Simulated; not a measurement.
**Phonon-limited resistivity of AgAu in the L10 ordering**

Question: is the lattice of AgAu in the L10 ordering stable, and if so, what are its coupling constant and resistivity?

Method: DFT LDA, scalar-relativistic, plane waves, PAW, in the first sound run; inputs show where later runs differ.

The structure was built from a prototype and need not be the compound's stable phase.

### 1. The structure

The structure is tetragonal, space group P4/mmm (No. 123). Conventional cell: a = 2.889 Å, b = 2.889 Å, c = 4.085 Å, α = 90.00°, β = 90.00°, γ = 90.00°. Ag has 4 Ag at 2.89 Å and 8 Au at 2.89 Å nearest. Nearest to Au lie 4 Au at 2.89 Å and 8 Ag at 2.89 Å. Farther neighbours are not listed.

### 2. A first look on a coarse mesh

One cheap point first: pressure, gap and cost.

input.yaml

```yaml
crystal:
  lattice:
    - [2.88853, 0.0, 0.0]
    - [0.0, 2.88853, 0.0]
    - [0.0, 0.0, 4.08503]
  atoms:
    - { symbol: Ag, position: [0.0, 0.0, 0.0] }
    - { symbol: Au, position: [0.5, 0.5, 0.5] }
kpoints:
  mp_grid: { grid: [6, 6, 4] }
hamiltonian:
  xc: lda
scf:
  occupations: { method: gaussian, width: 0.1 }
output:
  forces: true
  stress: true
  eigenvalues: true
```

Command:

```console
> dft run input.yaml --threads 4 --pin off --max-ram 8192MiB --backend cpu --events-out ev --progress --plain --runs-dir out
```

Numbers of over 12 decimals in the logs are rounded to 6 here.

What it wrote:

```text
[the first part of the log is left out]
E sigma→0 (E₀):  -20323.134271 eV
Entropy (-TS):   -0.006282 eV (-3.141 meV/atom)
Fermi energy:    18.580126 eV
--- Per-component energies (eV) ---
  E_band       = -454.557578
  E_kinetic    = 1132.071580
  E_local      = -3907.038162  (includes V_loc(G=0)·N_el)
  E_nonlocal   = 167.690978
  E_hartree    = 1721.205253
  E_xc         = -410.372449
  E_vxc        = -509.590251  (∫ρ·V_xc dr)
  E_paw        = -13193.590254  (= ΣΔE_a)
  E_vpaw       = -780.095632  (= ΣTr[D̂ρ^β])
  E_aug_tail   = 0.001642  (compensation charges beyond the density's cutoff)
  E_ewald      = -5834.347243
  E_core_change = 1.247525  (= ΣΔE_core)
  E_smearing   = -0.006282  (= −TS)
  E_closure    = -0.000000  (closes the sum)
  Σ components = -20323.137412   (vs F -20323.137412, Δ=0.00e0)
--- Forces (eV/Å), atoms counted from 1 ---
  atom   1  Ag     0.00000000    -0.00000000     0.00000000
  atom   2  Au    -0.00000000    -0.00000000     0.00000000
  max |Σ_I F_I| component: 1.28e-29 eV/Å
--- Stress (GPa, compression-positive) ---
       -6.861977       0.000000       0.000000
        0.000000      -6.861977       0.000000
        0.000000       0.000000      -6.195326
  P = ⅓ Tr σ = -6.6398 GPa (-66.398 kbar)
--- Band table (eV; the first three rows and the last of 30) ---
  k-point 0: bands = ["-87.0202", "-73.0990", "-38.3315", "-38.2879", "-38.2879", "-36.6434", "-36.6033", "-36.6033", "9.5933", "11.9247", "12.0882", "13.8770", "13.8836", "13.8836", "15.0691", "15.1582", "16.2714", "16.4664", "16.4664", "19.8391", "24.9490", "28.8337", "28.8337"]
  k-point 1: bands = ["-87.0202", "-73.0990", "-38.3297", "-38.2875", "-38.2875", "-36.6465", "-36.6037", "-36.6037", "10.2186", "12.1841", "12.3141", "13.5838", "14.1534", "14.1534", "14.8662", "15.1645", "15.9735", "15.9735", "16.1585", "17.0727", "28.8286", "30.0991", "30.0991"]
  k-point 2: bands = ["-87.0202", "-73.0990", "-38.3279", "-38.2871", "-38.2871", "-36.6497", "-36.6042", "-36.6042", "11.2312", "12.4759", "12.7997", "13.0321", "14.6930", "14.7059", "14.7150", "14.7150", "15.2063", "15.2063", "15.2879", "16.0177", "32.8200", "32.8200", "33.6288"]
  k-point 29: bands = ["-87.0125", "-73.0875", "-38.3911", "-38.3911", "-38.3080", "-36.6837", "-36.6837", "-36.6340", "12.7027", "12.9088", "13.5042", "13.5042", "13.5407", "13.5407", "14.8996", "15.3498", "15.9426", "16.9701", "23.3861", "24.1766", "24.1766", "25.1856", "25.1856"]
```

Elapsed: 1.6 s, on 4 threads of Intel Xeon Platinum 8375C at 2.90GHz (Ice Lake), shared host; peak memory 0.36 GiB; 2.3 s of CPU time.

Numbers from this step:

| Property | Result |
| --- | --- |
| pressure | -6.640 GPa |
| volume per atom | 17.04 Å³ |
| metallic on mesh | yes |
| gap on the k-mesh | 0 eV |

The start is at -6.6 GPa on this mesh and has no gap.

### 3. Relaxation

The structure is brought to rest under this functional.

input.yaml, the sections that differ from step 2:

```yaml
kpoints:
  mp_grid: { grid: [10, 10, 8] }
output:
  forces: true
  stress: true
  eigenvalues: true
  write_density: true
  write_potential: true
  elf: true
  volumetric_format: npy
relax:
  adjacent_minimum: "off"
  f_tol: 0.005
  max_steps: 80
  cell: { stress_tol: 0.05 }
# crystal, hamiltonian, scf: as in step 2
```

What it wrote:

```text
[...]
Crystal: 2 atoms, lattice volume = 34.084 Å³
Basis set: ecut = 420 eV, 673 PW (Γ)
Bands: 23, of which v1, the nominal top of the filled ones, is band 19 counted from 1 (18 counted from 0)
Symmetry: 16 space group operations
[...]
k-points: 105 of 800
[...]
SCF iter   1: F=—  HF=-20323.194399 eV  |F-HF|=—  |Δ(HF+E_count)|=         —  Δρ=1.14e-2  dr2=3.63e-2  ethr=1.77e-3  ⟨swp⟩=4.6  Hψ=8898  notcnv=0
[...]
SCF iter   7: F=-20323.184298 eV  HF=-20323.184298 eV  |F-HF|=5.25e-9  |Δ(HF+E_count)|=   6.19e-8  Δρ=4.39e-6  dr2=8.57e-9  ethr=2.63e-10  ⟨swp⟩=7.8  Hψ=13692  notcnv=0
SCF 1 converged in 7 iterations: F = -20323.184298 eV  dr2 = 8.57e-9
[...]
relax step   1: F+E_penalty+E_count = -20323.18429846 eV  Δ(F+E_penalty+E_count) = +0.000e0 eV  max|allowed force component| = 2.243e-29 eV/Å  Δτ_max = 0.0000 Å  P = -6.810 GPa  Ω = 34.084 Å³  (7 SCF iters, dr2 threshold 1.00e-7 eV, accepted)
Crystal: 2 atoms, lattice volume = 30.124 Å³
Basis set: ecut = 420 eV, 585 PW (Γ)
[...]
iter 1 solved again at ethr=2.59e-4 eV; its pass at ethr=3.10e-3 eV (dr2=9.85e-2 eV) is discarded
[...]
SCF iter   7: F=-20323.115390 eV  HF=-20323.115390 eV  |F-HF|=4.64e-8  |Δ(HF+E_count)|=   4.06e-7  Δρ=1.53e-5  dr2=8.81e-8  ethr=5.26e-10  ⟨swp⟩=9.3  Hψ=16150  notcnv=0
SCF 2 converged in 7 iterations: F = -20323.115390 eV  dr2 = 8.81e-8
relax step   2: F+E_penalty+E_count = -20323.11538951 eV  Δ(F+E_penalty+E_count) = +6.891e-2 eV  max|allowed force component| = 1.388e-28 eV/Å  Δτ_max = 0.0000 Å  P = +15.440 GPa  Ω = 30.124 Å³  energy of the carried Pulay correction = +8.130e-4 eV  (7 SCF iters, dr2 threshold 2.00e-7 eV, rejected (line search))
Crystal: 2 atoms, lattice volume = 32.764 Å³
Basis set: ecut = 420 eV, 657 PW (Γ)
[...]
SCF iter  10: F=-20323.218995 eV  HF=-20323.218995 eV  |F-HF|=3.64e-12  |Δ(HF+E_count)|=    0.00e0  Δρ=7.65e-8  dr2=1.56e-12  ethr=1.00e-12  ⟨swp⟩=5.0  Hψ=9180  notcnv=0
the search or the solves at the SCF's close seem to have found levels that the self-consistency loop had missed (the run counts 4). By its estimate they hold under 1e-12 electrons; where the run keeps them, the occupations were computed again with them
SCF 3 converged in 10 iterations: F = -20323.218995 eV  dr2 = 1.56e-12
relax step   3: F+E_penalty+E_count = -20323.21899510 eV  Δ(F+E_penalty+E_count) = -3.470e-2 eV  max|allowed force component| = 1.144e-28 eV/Å  Δτ_max = 0.0000 Å  P = -1.296 GPa  Ω = 32.764 Å³  energy of the carried Pulay correction = +2.602e-4 eV  (10 SCF iters, accepted)
[... from here on, the SCF cycles and remarks between the steps are left out ...]
relax step   4: F+E_penalty+E_count = -20323.22014619 eV  Δ(F+E_penalty+E_count) = -1.151e-3 eV  max|allowed force component| = 9.466e-30 eV/Å  Δτ_max = 0.0000 Å  P = +0.160 GPa  Ω = 32.467 Å³  energy of the carried Pulay correction = +3.201e-4 eV  (6 SCF iters, dr2 threshold 2.00e-7 eV, accepted)
relax step   5: F+E_penalty+E_count = -20323.22017125 eV  Δ(F+E_penalty+E_count) = -2.505e-5 eV  max|allowed force component| = 7.889e-31 eV/Å  Δτ_max = 0.0000 Å  P = +0.011 GPa  Ω = 32.496 Å³  energy of the carried Pulay correction = +3.142e-4 eV  (3 SCF iters, dr2 threshold 1.71e-7 eV, accepted)
relax step   6: F+E_penalty+E_count = -20323.22019882 eV  Δ(F+E_penalty+E_count) = -2.758e-5 eV  max|allowed force component| = 1.578e-29 eV/Å  Δτ_max = 0.0000 Å  P = -0.071 GPa  Ω = 32.511 Å³  energy of the carried Pulay correction = +3.112e-4 eV  (5 SCF iters, dr2 threshold 2.69e-8 eV, accepted)
relax step   7: F+E_penalty+E_count = -20323.22033425 eV  Δ(F+E_penalty+E_count) = -1.354e-4 eV  max|allowed force component| = 1.298e-28 eV/Å  Δτ_max = 0.0000 Å  P = -0.229 GPa  Ω = 32.534 Å³  energy of the carried Pulay correction = +3.066e-4 eV  (6 SCF iters, dr2 threshold 3.22e-8 eV, accepted)
relax step   8: F+E_penalty+E_count = -20323.22065393 eV  Δ(F+E_penalty+E_count) = -3.197e-4 eV  max|allowed force component| = 1.479e-31 eV/Å  Δτ_max = 0.0000 Å  P = -0.353 GPa  Ω = 32.547 Å³  energy of the carried Pulay correction = +3.038e-4 eV  (6 SCF iters, dr2 threshold 2.00e-7 eV, accepted)
relax step   9: F+E_penalty+E_count = -20323.22080592 eV  Δ(F+E_penalty+E_count) = -1.520e-4 eV  max|allowed force component| = 3.155e-30 eV/Å  Δτ_max = 0.0000 Å  P = -0.412 GPa  Ω = 32.558 Å³  energy of the carried Pulay correction = +3.016e-4 eV  (6 SCF iters, dr2 threshold 2.00e-7 eV, accepted)
relax step  10: F+E_penalty+E_count = -20323.22093818 eV  Δ(F+E_penalty+E_count) = -1.323e-4 eV  max|allowed force component| = 1.262e-29 eV/Å  Δτ_max = 0.0000 Å  P = -0.170 GPa  Ω = 32.508 Å³  energy of the carried Pulay correction = +3.116e-4 eV  (4 SCF iters, dr2 threshold 2.00e-7 eV, accepted)
relax step  11: F+E_penalty+E_count = -20323.22097274 eV  Δ(F+E_penalty+E_count) = -3.456e-5 eV  max|allowed force component| = 1.459e-29 eV/Å  Δτ_max = 0.0000 Å  P = +0.010 GPa  Ω = 32.473 Å³  energy of the carried Pulay correction = +3.188e-4 eV  (5 SCF iters, dr2 threshold 9.40e-8 eV, accepted)
[...]
SCF iter   6: F=-20323.220599 eV  HF=-20323.220599 eV  |F-HF|=1.46e-11  |Δ(HF+E_count)|=  6.55e-11  Δρ=1.77e-7  dr2=1.54e-11  ethr=1.00e-12  ⟨swp⟩=4.1  Hψ=10448  notcnv=0
SCF 12 converged in 6 iterations: F = -20323.220599 eV  dr2 = 1.54e-11
relax step  12: F+E_penalty+E_count = -20323.22059875 eV  Δ(F+E_penalty+E_count) = +3.740e-4 eV  max|allowed force component| = 6.508e-30 eV/Å  Δτ_max = 0.0000 Å  P = +0.016 GPa  Ω = 32.473 Å³  stress off target by 1.72e-2 GPa  SCF on the basis re-selected at this cell (its energy is not comparable with the rows above)  (6 SCF iters)
basis re-selected at this cell: Δ(F+E_penalty+E_count) = +3.740e-4 eV, ΔP = +0.006 GPa vs the last step (what re-selecting the basis moved, of the pressure what is left beyond the Pulay correction that the steps carried, after the strain that the cell walked since its last selection, with what the two solves' SCF thresholds leave and, on support functions, any second-order correction that the steps lacked; it is no m [...]
SCF converged after 6 iterations
Free energy (F): -20323.220599 eV
[...]
Internal energy: -20323.216811 eV  (E = F + TS)
E sigma→0 (E₀):  -20323.218705 eV
Entropy (-TS):   -0.003787 eV (-1.894 meV/atom)
Fermi energy:    19.845982 eV
[...]
--- Stress (GPa, compression-positive) ---
        0.017197       0.000000       0.000000
        0.000000       0.017197       0.000000
        0.000000       0.000000       0.014252
  P = ⅓ Tr σ = 0.0162 GPa (0.162 kbar)
--- Band table (eV; the first three rows and the last of 105) ---
  k-point 0: bands = [... 15 lower, 16.3426, 17.5312, 17.6960, 17.6960, 20.5994, 26.0142, 30.7123, 30.7123]
  k-point 1: bands = [... 15 lower, 16.3659, 17.5033, 17.5572, 17.5572, 19.6377, 27.2488, 31.0434, 31.0434]
  k-point 2: bands = [... 15 lower, 16.4276, 17.1914, 17.1914, 17.4307, 17.9260, 29.7838, 31.9760, 31.9760]
  k-point 104: bands = [... 15 lower, 16.4207, 17.2760, 18.3783, 25.3060, 25.5918, 25.5918, 26.5752, 26.5752]
--- Relaxed structure (11 steps of the walk, 10 accepted, 1 SCFs on fresh bases) ---
  F+E_penalty+E_count = -20323.22059875 eV   max|allowed force component| = 6.508e-30 eV/Å   (the final SCF, on the basis selected at the relaxed cell)
  cell:  # Å, volume = 32.4728 Å³
    - [2.809047, 0, 0.0]
    - [0, 2.809047, 0.0]
    - [0.0, 0.0, 4.115298]
  atoms:
    - { symbol: Ag, position: [0, 0, 0.0] }
    - { symbol: Au, position: [0.5, 0.5, 0.500000] }
```

The job ended after 10 s (4 threads; peak memory 0.47 GiB; 37 s of CPU time).

Relaxation path:

| step | energy less that of the first step (eV) | largest force component (eV/Å) | pressure (GPa) | volume (Å³) |
| --- | --- | --- | --- | --- |
| 1 | 0.0000 | 0.0000 | -6.81 | 34.08 |
| 2 | 0.0689 | 0.0000 | 15.44 | 30.12 |
| 3 | -0.0347 | 0.0000 | -1.30 | 32.76 |
| 4 | -0.0358 | 0.0000 | 0.16 | 32.47 |
| 5 | -0.0359 | 0.0000 | 0.01 | 32.50 |
| 6 | -0.0359 | 0.0000 | -0.07 | 32.51 |
| 7 | -0.0360 | 0.0000 | -0.23 | 32.53 |
| 8 | -0.0364 | 0.0000 | -0.35 | 32.55 |
| 9 | -0.0365 | 0.0000 | -0.41 | 32.56 |
| 10 | -0.0366 | 0.0000 | -0.17 | 32.51 |
| 11 | -0.0367 | 0.0000 | 0.01 | 32.47 |
| 12* | -0.0363 | 0.0000 | 0.02 | 32.47 |

Relaxation steps marked * repeat the geometry before them on a plane-wave basis chosen anew for their cell, so energy and pressure can jump there. Relaxation step 2 was tried and not accepted.

The run keeps the 16 symmetry operations that it works with, so distortions that break them were not tested.

| conventional cell, symmetrised | before | after | change |
| --- | --- | --- | --- |
| a (Å) | 2.889 | 2.809 | -2.8 % |
| b (Å) | 2.889 | 2.809 | -2.8 % |
| c (Å) | 4.085 | 4.115 | +0.7 % |
| volume (Å³/atom) | 17.04 | 16.24 | -4.7 % |

Final coordinates:

```
Ag Au
1.0
     2.80905    0.00000    0.00000
     0.00000    2.80905    0.00000
     0.00000    0.00000    4.11530
Ag Au
1 1
Cartesian
  0.0000 0.0000 0.0000
  1.4045 1.4045 2.0576
```

This step gave:

```yaml
pressure: 0.01622 GPa
volume_per_atom: 16.24 Å³
```

Electrostatic potential energy in the ac plane at fractional y = 0.500, with atoms of Au within 0.2 Å of it. With pseudopotentials it is smooth inside the atoms' cores, unlike the true potential.

Ten even steps from '_' (-31 eV) to '@' (23 eV):
```
@@@@@@@@@@@@@@@@@@@@@@@@@@@@@@
@@@@@@@@@@@@@@@@@@@@@@@@@@@@@@
@@@@@@@@@@@@@@@@@@@@@@@@@@@@@@
@@@@@@@@@@@@@@@@@@@@@@@@@@@@@@
@@@@@@@@@@%%%%%%%%%%%%@@@@@@@@
@@@@@@@@%%##**++++**##%%@@@@@@
@@@@@@%%**==::....::==**%%@@@@
@@@@%%**--..________..--**%%@@
@@@@%%++::____________::++%%@@
@@@@##==..____________..==##@@
@@@@##==..____________..==##@@
@@@@%%++::____________::++%%@@
@@@@%%**--..________..--**%%@@
@@@@@@%%**==::....::==**%%@@@@
@@@@@@@@%%##**++++**##%%@@@@@@
@@@@@@@@@@%%%%%%%%%%%%@@@@@@@@
@@@@@@@@@@@@@@@@@@@@@@@@@@@@@@
@@@@@@@@@@@@@@@@@@@@@@@@@@@@@@
@@@@@@@@@@@@@@@@@@@@@@@@@@@@@@
@@@@@@@@@@@@@@@@@@@@@@@@@@@@@@
@@@@@@@@@@@@@@@@@@@@@@@@@@@@@@
```
Columns run along a (2.8 Å; values clipped at the 3rd and 97th percentile), rows up along c (4.1 Å). Atoms in or near the plane, at fractional coordinates: Au at (0.50, 0.50).

Valence density in the ac plane at fractional y = 0.500, with atoms of Au within 0.2 Å of it. It is the smooth field of the valence electrons, not physical close to the nuclei.

Ten even steps from '_' (0 e/Å³) to '@' (14 e/Å³):
```
______________________________
______________________________
______________________________
______________________________
______________________________
______________________________
__________..::::::::..________
________..::==++++==::..______
________::==**####**==::______
______..--++%%@@@@%%++--..____
______..--++%%@@@@%%++--..____
________::==**####**==::______
________..::==++++==::..______
__________..::::::::..________
______________________________
______________________________
______________________________
______________________________
______________________________
______________________________
______________________________
```
Columns run along a (2.8 Å), rows up along c (4.1 Å). Atoms in or near the plane, at fractional coordinates: Au at (0.50, 0.50).

ELF in the ac plane at fractional y = 0.500, with atoms of Au within 0.2 Å of it. It is the smooth field of the valence electrons, not physical close to the nuclei.

Ten even steps from '0' (0.13) to '9' (0.75):
```
000000000000000
000000000000000
000000111100000
000111111111100
111112222221111
111223444432211
111235566553211
112356777765321
112457788775421
112467899876421
112467899876421
112457788775421
112356777765321
111235566553211
111223444432211
111112222221111
000111111111100
000000111100000
000000000000000
000000000000000
000000000000000
```
Columns run along a (2.8 Å), rows up along c (4.1 Å). Atoms in or near the plane, at fractional coordinates: Au at (0.50, 0.50).

The largest force is now zero by symmetry and the largest stress component 0.017 GPa.

### 4. Tight relaxation

No force is left; the cell is relaxed once more with another smearing and tight thresholds.

input.yaml

```yaml
crystal:
  lattice:
    - [2.8090474696, 0.0, 0.0]
    - [0.0, 2.8090474696, 0.0]
    - [0.0, 0.0, 4.1152976376]
  atoms:
    - { symbol: Ag, position: [0.0, 0.0, 0.0] }
    - { symbol: Au, position: [0.5, 0.5, 0.5] }
kpoints:
  mp_grid: { grid: [10, 10, 8] }
hamiltonian:
  xc: lda
scf:
  occupations: { method: methfessel_paxton, width: 0.2 }
output:
  forces: true
  stress: true
  eigenvalues: true
relax:
  adjacent_minimum: "off"
  f_tol: 0.001
  max_steps: 60
  cell: { stress_tol: 0.01 }
```

What it wrote:

```text
[the first part of the log is left out]
  E_xc         = -411.485590
  E_vxc        = -511.049670  (∫ρ·V_xc dr)
  E_paw        = -13193.449276  (= ΣΔE_a)
  E_vpaw       = -779.816087  (= ΣTr[D̂ρ^β])
  E_aug_tail   = 0.001541  (compensation charges beyond the density's cutoff)
  E_ewald      = -5928.973835
  E_core_change = 1.247525  (= ΣΔE_core)
  E_smearing   = -0.002134  (= −TS)
  E_closure    = -0.000000  (closes the sum)
  Σ components = -20323.219275   (vs F -20323.219275, Δ=0.00e0)
[...]
--- Stress (GPa, compression-positive) ---
        0.002263       0.000000       0.000000
        0.000000       0.002263      -0.000000
        0.000000      -0.000000       0.001663
  P = ⅓ Tr σ = 0.0021 GPa (0.021 kbar)
--- Band table (eV; the first three rows and the last of 105) ---
[...]
--- Relaxed structure (5 steps of the walk, 4 accepted, 1 SCFs on fresh bases) ---
[...]
cell:  # Å, volume = 32.4761 Å³
    - [2.813348, 0, 0]
    - [0, 2.813348, 0]
    - [0, 0, 4.103151]
  atoms:
    - { symbol: Ag, position: [0, 0, 0] }
    - { symbol: Au, position: [0.5, 0.5, 0.5] }
```

The job ended after 4.8 s (4 threads; peak memory 0.46 GiB; 17 s of CPU time).

The steps of the relaxation:

| step | energy less that of the first step (eV) | largest force component (eV/Å) | pressure (GPa) | volume (Å³) |
| --- | --- | --- | --- | --- |
| 1 | 0.0000 | 0.0000 | 0.02 | 32.47 |
| 2 | 0.0000 | 0.0000 | -0.01 | 32.48 |
| 3 | 0.0000 | 0.0000 | 0.30 | 32.42 |
| 4 | 0.0000 | 0.0000 | -0.02 | 32.48 |
| 5 | 0.0000 | 0.0000 | 0.00 | 32.48 |
| 6 | 0.0000 | 0.0000 | 0.00 | 32.48 |

The log counts 1 steps on a newly chosen plane-wave basis, not all of them marked here; energy and pressure can jump at such steps. Relaxation step 3 was tried and not accepted.

| conventional cell, symmetrised | before | after | change |
| --- | --- | --- | --- |
| a (Å) | 2.809 | 2.813 | +0.2 % |
| b (Å) | 2.809 | 2.813 | +0.2 % |
| c (Å) | 4.115 | 4.103 | -0.3 % |
| volume (Å³/atom) | 16.24 | 16.24 | +0.0 % |

The relaxed structure:

```
Ag Au
1.0
     2.81335    0.00000    0.00000
     0.00000    2.81335    0.00000
     0.00000    0.00000    4.10315
Ag Au
1 1
Cartesian
  0.0000 0.0000 0.0000
  1.4067 1.4067 2.0516
```

Numbers from this step:

| Property | Result |
| --- | --- |
| pressure | 0.002063 GPa |

The largest force is now zero by symmetry and the largest stress component 0.0023 GPa, small enough for phonons.

[end of part 1 of 4]

[Logs are printed without paths, hosts, clocks, repeated set-up lines and the standing remarks that a program may print on its own settings, such as how far it seeks lower states.]

[Hosts, paths, dates, database ids (printed as entryN), source tags and the programs' standing remarks are cut or masked in the printed files.]
